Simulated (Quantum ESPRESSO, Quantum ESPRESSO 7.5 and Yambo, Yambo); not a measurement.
## Quasiparticle gap of PdS2 (1T monolayer) in Yambo

How does a plane-wave GW calculation on PdS2 (1T monolayer) run from the first input to the gap?

Calculated with Quantum ESPRESSO 7.5 and Yambo 5.3.0; PBE and many-body steps on it, plane waves.

In doubt: a PseudoDojo file used here is known to give poor structures and forces, which bears on pressures, cells, forces and phonons.

### Step 1. Set-up

The cell holds 3 atoms: 1 Pd and 2 S. Its edges and angles: a = 3.550 Å, b = 3.550 Å, c = 15.000 Å, α = 90.0°, β = 90.0°, γ = 120.0°. Vacuum lies along c.

Structure file:

```cif
data_structure
_symmetry_space_group_name_H-M 'P 1'
_symmetry_Int_Tables_number 1
_cell_length_a 3.5502
_cell_length_b 3.5502
_cell_length_c 15.0000
_cell_angle_alpha 90.000
_cell_angle_beta 90.000
_cell_angle_gamma 120.000
_cell_volume 163.73
loop_
_atom_site_label
_atom_site_type_symbol
_atom_site_fract_x
_atom_site_fract_y
_atom_site_fract_z
_atom_site_occupancy
Pd1 Pd 0.00000 0.00000 0.50000 1
S2 S 0.33333 0.66667 0.58296 1
S3 S 0.66667 0.33333 0.41704 1
```

The structure was relaxed with PBE. The runs that relaxed it are not among those shown.

### Step 2. Ground state

This step: Quantum ESPRESSO 7.5; DFT, PBE, plane waves, norm-conserving pseudopotentials.

The ground-state density comes first.

File pw.in:

```
&control
  calculation = 'scf'
  prefix = 'x'
  outdir = 'o'
  pseudo_dir = 'pseudo'
/
&system
  ibrav = 0
  nat = 3
  ntyp = 2
  ecutwfc = 74.0
  nbnd = 20
  force_symmorphic = .true.
/
&electrons
  conv_thr = 1e-10
  electron_maxstep = 80
  mixing_beta = 0.5
/
ATOMIC_SPECIES
  Pd 106.42 Pd.upf
  S 32.06 S.upf
CELL_PARAMETERS angstrom
  3.5501569338 0.0000000000 0.0000000000
  -1.7750784670 3.0745260921 0.0000000000
  0.0000000000 0.0000000000 15.0000000000
ATOMIC_POSITIONS crystal
  Pd 0.0000000000 0.0000000000 0.5000000000
  S 0.3333333333 0.6666666667 0.5829582139
  S 0.6666666667 0.3333333333 0.4170417861
K_POINTS automatic
  12 12 1 0 0 0
```

Run with:

```console
> OMP_NUM_THREADS=1 mpirun -n 4 pw.x -nk 4 -in pw.in > pw.out
```

The log of the run:

```text
Program PWSCF v.7.5 starts

     This program is part of the open-source Quantum ESPRESSO suite
     for quantum simulation of materials; please cite
         "P. Giannozzi et al., J. Phys.:Condens. Matter 21 395502 (2009);
         "P. Giannozzi et al., J. Phys.:Condens. Matter 29 465901 (2017);
         "P. Giannozzi et al., J. Chem. Phys. 152 154105 (2020);
     in publications or presentations arising from this work. More details at
     Message from routine setup:
     using ibrav=0 with symmetry is DISCOURAGED, use correct ibrav instead

     G-vector sticks info

     bravais-lattice index     =            0
     lattice parameter (alat)  =       6.7088  a.u.
     unit-cell volume          =    1104.8761 (a.u.)^3
     number of atoms/cell      =            3
     number of atomic types    =            2
     number of electrons       =        30.00
     number of Kohn-Sham states=           20
     kinetic-energy cutoff     =      74.0000  Ry
     charge density cutoff     =     296.0000  Ry
     scf convergence threshold =      1.0E-10
     mixing beta               =       0.5000
     number of iterations used =            8  plain     mixing
     Exchange-correlation= PBE
                           (   1   4   3   4   0   0   0)

     celldm(1)=   6.708824  celldm(2)=   0.000000  celldm(3)=   0.000000
     celldm(4)=   0.000000  celldm(5)=   0.000000  celldm(6)=   0.000000

     crystal axes: (cart. coord. in units of alat)
               a(1) = (   1.000000   0.000000   0.000000 )
               a(2) = (  -0.500000   0.866025   0.000000 )
               a(3) = (   0.000000   0.000000   4.225165 )

     reciprocal axes: (cart. coord. in units 2 pi/alat)
               b(1) = (  1.000000  0.577350 -0.000000 )
               b(2) = (  0.000000  1.154701  0.000000 )
               b(3) = (  0.000000 -0.000000  0.236677 )
     Pseudo is Norm-conserving + core correction, Zval = 18.0
     Generated using ONCVPSP code by D. R. Hamann
     Using radial grid of 1252 points,  6 beta functions with:
     Pseudo is Norm-conserving + core correction, Zval =  6.0
     Generated using ONCVPSP code by D. R. Hamann
     Using radial grid of 1146 points,  6 beta functions with:
     Pd               18.00   106.42000     Pd( 1.00)
     S                 6.00    32.06000     S ( 1.00)

     12 Sym. Ops., with inversion, found

   Cartesian axes

     site n.     atom                  positions (alat units)
         1        Pd     tau(   1) = (   0.0000000   0.0000000   2.1125827  )
         2        S      tau(   2) = (  -0.0000000   0.5773503   2.4630948  )
         3        S      tau(   3) = (   0.5000000   0.2886751   1.7620705  )

     number of k points=    19
                       cart. coord. in units 2pi/alat
        k(    1) = (   0.0000000   0.0000000   0.0000000), wk =   0.0138889
        k(    2) = (   0.0000000   0.0962250   0.0000000), wk =   0.0833333
        k(    3) = (   0.0000000   0.1924501   0.0000000), wk =   0.0833333
        k(    4) = (   0.0000000   0.2886751   0.0000000), wk =   0.0833333
        k(    5) = (   0.0000000   0.3849002   0.0000000), wk =   0.0833333
        k(    6) = (   0.0000000   0.4811252   0.0000000), wk =   0.0833333
        k(    7) = (   0.0000000  -0.5773503   0.0000000), wk =   0.0416667
        k(    8) = (   0.0833333   0.1443376   0.0000000), wk =   0.0833333
        k(    9) = (   0.0833333   0.2405626   0.0000000), wk =   0.1666667
        k(   10) = (   0.0833333   0.3367877   0.0000000), wk =   0.1666667
     [... 7 further rows ...]
        k(   18) = (   0.2500000   0.5292377   0.0000000), wk =   0.1666667
        k(   19) = (   0.3333333   0.5773503   0.0000000), wk =   0.0277778

     Dense  grid:    95135 G-vectors     FFT dimensions: (  40,  40, 160)

     Initial potential from superposition of free atoms

     starting charge      29.9998, renormalised to      30.0000
     Starting wfcs are   17 randomized atomic wfcs +    3 random wfcs

     per-process dynamical memory:    82.9 Mb

     Self-consistent Calculation

     iteration #  1     ecut=    74.00 Ry     beta= 0.50

     total energy              =    -313.88798552 Ry
     estimated scf accuracy    <       2.42217569 Ry

     iteration #  2     ecut=    74.00 Ry     beta= 0.50

     total energy              =    -314.70039968 Ry
     estimated scf accuracy    <       4.46479156 Ry

     iteration #  3     ecut=    74.00 Ry     beta= 0.50

     total energy              =    -315.13759982 Ry
     estimated scf accuracy    <       0.12862276 Ry

     iteration #  4     ecut=    74.00 Ry     beta= 0.50

     total energy              =    -315.16176543 Ry
     estimated scf accuracy    <       0.00337779 Ry

     iteration #  5     ecut=    74.00 Ry     beta= 0.50

     total energy              =    -315.16220944 Ry
     estimated scf accuracy    <       0.00055783 Ry

     iteration #  6     ecut=    74.00 Ry     beta= 0.50

     total energy              =    -315.16230819 Ry
     estimated scf accuracy    <       0.00025835 Ry

     iteration #  7     ecut=    74.00 Ry     beta= 0.50

     total energy              =    -315.16236353 Ry
     estimated scf accuracy    <       0.00002391 Ry

     iteration #  8     ecut=    74.00 Ry     beta= 0.50

     total energy              =    -315.16236600 Ry
     estimated scf accuracy    <       0.00000112 Ry

     iteration #  9     ecut=    74.00 Ry     beta= 0.50

     total energy              =    -315.16236631 Ry
     estimated scf accuracy    <       0.00000009 Ry

     iteration # 10     ecut=    74.00 Ry     beta= 0.50

     total energy              =    -315.16236631 Ry
     estimated scf accuracy    <       0.00000004 Ry

     iteration # 11     ecut=    74.00 Ry     beta= 0.50

     total energy              =    -315.16236632 Ry
     estimated scf accuracy    <          4.9E-09 Ry

     iteration # 12     ecut=    74.00 Ry     beta= 0.50

     End of self-consistent calculation

          k = 0.0000 0.0000 0.0000 ( 11843 PWs)   bands (ev):

   -86.1791 -51.9031 -51.9031 -51.8222 -14.6201 -12.8224  -6.2600  -6.2600
    -6.0206  -4.0950  -4.0950  -2.0831  -1.7019  -1.1743  -1.1743   1.3776
     1.3776   4.3987   4.8895   5.3642

          k = 0.0000 0.0962 0.0000 ( 11842 PWs)   bands (ev):

   -86.1790 -51.9043 -51.9034 -51.8221 -14.5457 -12.8282  -6.2637  -6.2151
    -5.9467  -4.1811  -4.1393  -2.2622  -1.5825  -1.2543  -1.1819   1.0210
     1.2918   4.5544   5.0268   5.7063

          k = 0.0000 0.1925 0.0000 ( 11846 PWs)   bands (ev):

   -86.1789 -51.9076 -51.9042 -51.8216 -14.3323 -12.8458  -6.2522  -6.0960
    -5.7347  -4.4680  -4.2289  -2.6709  -1.4565  -1.3153  -1.2722   0.3297
     1.1325   4.9394   5.3247   6.2007

          k = 0.0000 0.2887 0.0000 ( 11874 PWs)   bands (ev):

     [... further k-points ...]

     highest occupied, lowest unoccupied level (ev):    -1.1743    0.0671

!    total energy              =    -315.16236632 Ry
     estimated scf accuracy    <          6.4E-11 Ry

     The total energy is the sum of the following terms:
     one-electron contribution =    -978.05167232 Ry
     hartree contribution      =     490.12406439 Ry
     xc contribution           =     -54.86075071 Ry
     ewald contribution        =     227.62599232 Ry

     convergence has been achieved in  12 iterations

     XML data file, charge density, pseudopotentials, collected wavefunctions

=------------------------------------------------------------------------------=
   JOB DONE.
=------------------------------------------------------------------------------=
```

Elapsed: 20 s, on 4 MPI ranks of Arm Neoverse V2, shared host; peak memory 0.52 GiB.

Numbers from this step:

| Quantity | Value |
| --- | --- |
| total energy | -4288.0024 eV |
| gap | 1.241 eV |
| k of the valence top | 0, 0, 0 |
| k of the conduction bottom | 0, 0.25, 0 |
| least direct gap | 1.434 eV |

The gap is indirect, with the least direct gap 0.19 eV higher.

### Step 3. Bands along the symmetry lines

Levels along a band path, at the cheap level, show where the edges lie and whether the meshes to come will hold them.

File pw.in:

```
&control
  calculation = 'bands'
  prefix = 'x'
  outdir = 'o'
  pseudo_dir = 'pseudo'
/
&system
  ibrav = 0
  nat = 3
  ntyp = 2
  ecutwfc = 74.0
  nbnd = 21
  force_symmorphic = .true.
/
&electrons
  conv_thr = 1e-9
  electron_maxstep = 80
  diago_full_acc = .true.
  diago_thr_init = 5e-6
/
ATOMIC_SPECIES
  Pd 106.42 Pd.upf
  S 32.06 S.upf
CELL_PARAMETERS angstrom
  3.5501569338 0.0000000000 0.0000000000
  -1.7750784670 3.0745260921 0.0000000000
  0.0000000000 0.0000000000 15.0000000000
ATOMIC_POSITIONS crystal
  Pd 0.0000000000 0.0000000000 0.5000000000
  S 0.3333333333 0.6666666667 0.5829582139
  S 0.6666666667 0.3333333333 0.4170417861
K_POINTS crystal
  25
  0.00000000 0.00000000 0.00000000 1
  0.06250000 0.00000000 0.00000000 1
  0.12500000 0.00000000 0.00000000 1
  0.18750000 0.00000000 0.00000000 1
  0.25000000 0.00000000 0.00000000 1
  0.31250000 0.00000000 0.00000000 1
  0.37500000 0.00000000 0.00000000 1
  0.43750000 0.00000000 0.00000000 1
  0.50000000 0.00000000 0.00000000 1
  0.47916667 0.04166667 0.00000000 1
  0.45833333 0.08333333 0.00000000 1
  0.43750000 0.12500000 0.00000000 1
  0.41666666 0.16666666 0.00000000 1
  0.39583333 0.20833333 0.00000000 1
  0.37500000 0.25000000 0.00000000 1
  0.35416666 0.29166666 0.00000000 1
  0.33333333 0.33333333 0.00000000 1
  0.29166666 0.29166666 0.00000000 1
  0.25000000 0.25000000 0.00000000 1
  0.20833333 0.20833333 0.00000000 1
  0.16666666 0.16666666 0.00000000 1
  0.12500000 0.12500000 0.00000000 1
  0.08333333 0.08333333 0.00000000 1
  0.04166667 0.04166667 0.00000000 1
  0.00000000 0.00000000 0.00000000 1
```

The log of the run:

```text
[banner, memory and clock lines left out]
Program PWSCF v.7.5 starts

     Atomic positions and unit cell read from directory:
     o/x.save/

     Message from routine setup:
     using ibrav=0 with symmetry is DISCOURAGED, use correct ibrav instead

     G-vector sticks info

     bravais-lattice index     =            0
     lattice parameter (alat)  =       6.7088  a.u.
     unit-cell volume          =    1104.8761 (a.u.)^3
     number of atoms/cell      =            3
     number of atomic types    =            2
     number of electrons       =        30.00
     number of Kohn-Sham states=           21
     kinetic-energy cutoff     =      74.0000  Ry
     charge density cutoff     =     296.0000  Ry
     Exchange-correlation= PBE
                           (   1   4   3   4   0   0   0)

     celldm(1)=   6.708824  celldm(2)=   0.000000  celldm(3)=   0.000000
     celldm(4)=   0.000000  celldm(5)=   0.000000  celldm(6)=   0.000000

     crystal axes: (cart. coord. in units of alat)
               a(1) = (   1.000000   0.000000   0.000000 )
               a(2) = (  -0.500000   0.866025   0.000000 )
               a(3) = (   0.000000   0.000000   4.225165 )

     reciprocal axes: (cart. coord. in units 2 pi/alat)
               b(1) = (  1.000000  0.577350 -0.000000 )
               b(2) = (  0.000000  1.154701  0.000000 )
               b(3) = (  0.000000 -0.000000  0.236677 )
     Pseudo is Norm-conserving + core correction, Zval = 18.0
     Generated using ONCVPSP code by D. R. Hamann
     Using radial grid of 1252 points,  6 beta functions with:
     Pseudo is Norm-conserving + core correction, Zval =  6.0
     Generated using ONCVPSP code by D. R. Hamann
     Using radial grid of 1146 points,  6 beta functions with:
     Pd               18.00   106.42000     Pd( 1.00)
     S                 6.00    32.06000     S ( 1.00)

     12 Sym. Ops., with inversion, found

   Cartesian axes

     site n.     atom                  positions (alat units)
         1        Pd     tau(   1) = (   0.0000000   0.0000000   2.1125827  )
         2        S      tau(   2) = (  -0.0000000   0.5773503   2.4630948  )
         3        S      tau(   3) = (   0.5000000   0.2886751   1.7620705  )

     number of k points=    25
                       cart. coord. in units 2pi/alat
        k(    1) = (   0.0000000   0.0000000   0.0000000), wk =   0.0800000
        k(    2) = (   0.0625000   0.0360844   0.0000000), wk =   0.0800000
        k(    3) = (   0.1250000   0.0721688   0.0000000), wk =   0.0800000
[...]
[... 13 further rows ...]
        k(   24) = (   0.0416667   0.0721688   0.0000000), wk =   0.0800000
        k(   25) = (   0.0000000   0.0000000   0.0000000), wk =   0.0800000

     Dense  grid:    95135 G-vectors     FFT dimensions: (  40,  40, 160)

     The potential is recalculated from file :
     o/x.save/charge-density

     Starting wfcs are   17 randomized atomic wfcs +    4 random wfcs

     Band Structure Calculation

     End of band structure calculation

          k = 0.0000 0.0000 0.0000 ( 11843 PWs)   bands (ev):

   -86.1792 -51.9032 -51.9032 -51.8224 -14.6201 -12.8224  -6.2600  -6.2600
    -6.0207  -4.0951  -4.0951  -2.0832  -1.7020  -1.1743  -1.1743   1.3776
     1.3776   4.3987   4.8895   5.3642   5.8085

          k = 0.0625 0.0361 0.0000 ( 11826 PWs)   bands (ev):

   -86.1792 -51.9039 -51.9034 -51.8223 -14.5781 -12.8257  -6.2627  -6.2345
[...]
1.3269   4.4886   4.9727   5.5652   5.9205

          k = 0.1250 0.0722 0.0000 ( 11854 PWs)   bands (ev):

[...]
1.2098   4.7266   5.1609   6.0155   6.2291

[...]
k = 0.0417 0.0722 0.0000 ( 11839 PWs)   bands (ev):

[...]
1.3035   4.5174   4.9967   5.6296   5.9566

          k = 0.0000 0.0000 0.0000 ( 11843 PWs)   bands (ev):

   -86.1792 -51.9032 -51.9032 -51.8224 -14.6201 -12.8224  -6.2600  -6.2600
    -6.0207  -4.0951  -4.0951  -2.0832  -1.7020  -1.1743  -1.1743   1.3776
     1.3776   4.3987   4.8895   5.3643   5.8085

     XML data file, pseudopotentials, collected wavefunctions
```

Wall time 9.9 s (4 MPI ranks); peak memory 0.39 GiB.

Numbers from this step:

```yaml
gap: 1.241 eV
k_of_the_valence_top: 0, 0, 0
k_of_the_conduction_bottom: 0.25, 0, 0
least_direct_gap: 1.434 eV
```

The gap is 1.241 eV, as in the run before at this level.

The electronic bands at the labelled points (eV, zero at the top of the highest filled band):

| point | band 12 | band 13 | band 14 | band 15 | band 16 | band 17 | band 18 | band 19 |
| --- | --- | --- | --- | --- | --- | --- | --- | --- |
| Γ | -0.91 | -0.53 | 0.00 | 0.00 | 2.55 | 2.55 | 5.57 | 6.06 |
| halfway | -1.82 | -0.65 | -0.38 | -0.19 | 1.24 | 2.23 | 6.52 | 6.87 |
| M | -2.38 | -1.68 | -1.67 | -1.25 | 2.08 | 2.35 | 6.26 | 7.05 |
| halfway | -2.38 | -2.26 | -1.13 | -0.98 | 1.72 | 1.95 | 7.06 | 8.05 |
| K | -2.56 | -2.04 | -1.03 | -1.03 | 1.58 | 1.58 | 7.79 | 9.01 |
| halfway | -1.98 | -0.84 | -0.76 | -0.05 | 1.60 | 1.64 | 6.97 | 7.06 |
| Γ | -0.91 | -0.53 | 0.00 | 0.00 | 2.55 | 2.55 | 5.57 | 6.06 |

[end of part 1 of 3]

[Paths, hosts, dates, memory and timing lines, banners, echoed tables and standing remarks are left out of the program output.]

[Logs are printed without paths, hosts, clocks, repeated set-up lines and the standing remarks that a program may print on its own settings, such as how far it seeks lower states.]

[Runs of the session that timed out or met a known fault of the program may be left out.]

[Hosts, paths, dates, database ids (printed as entryN), source tags and the programs' standing remarks are cut or masked in the printed files.]
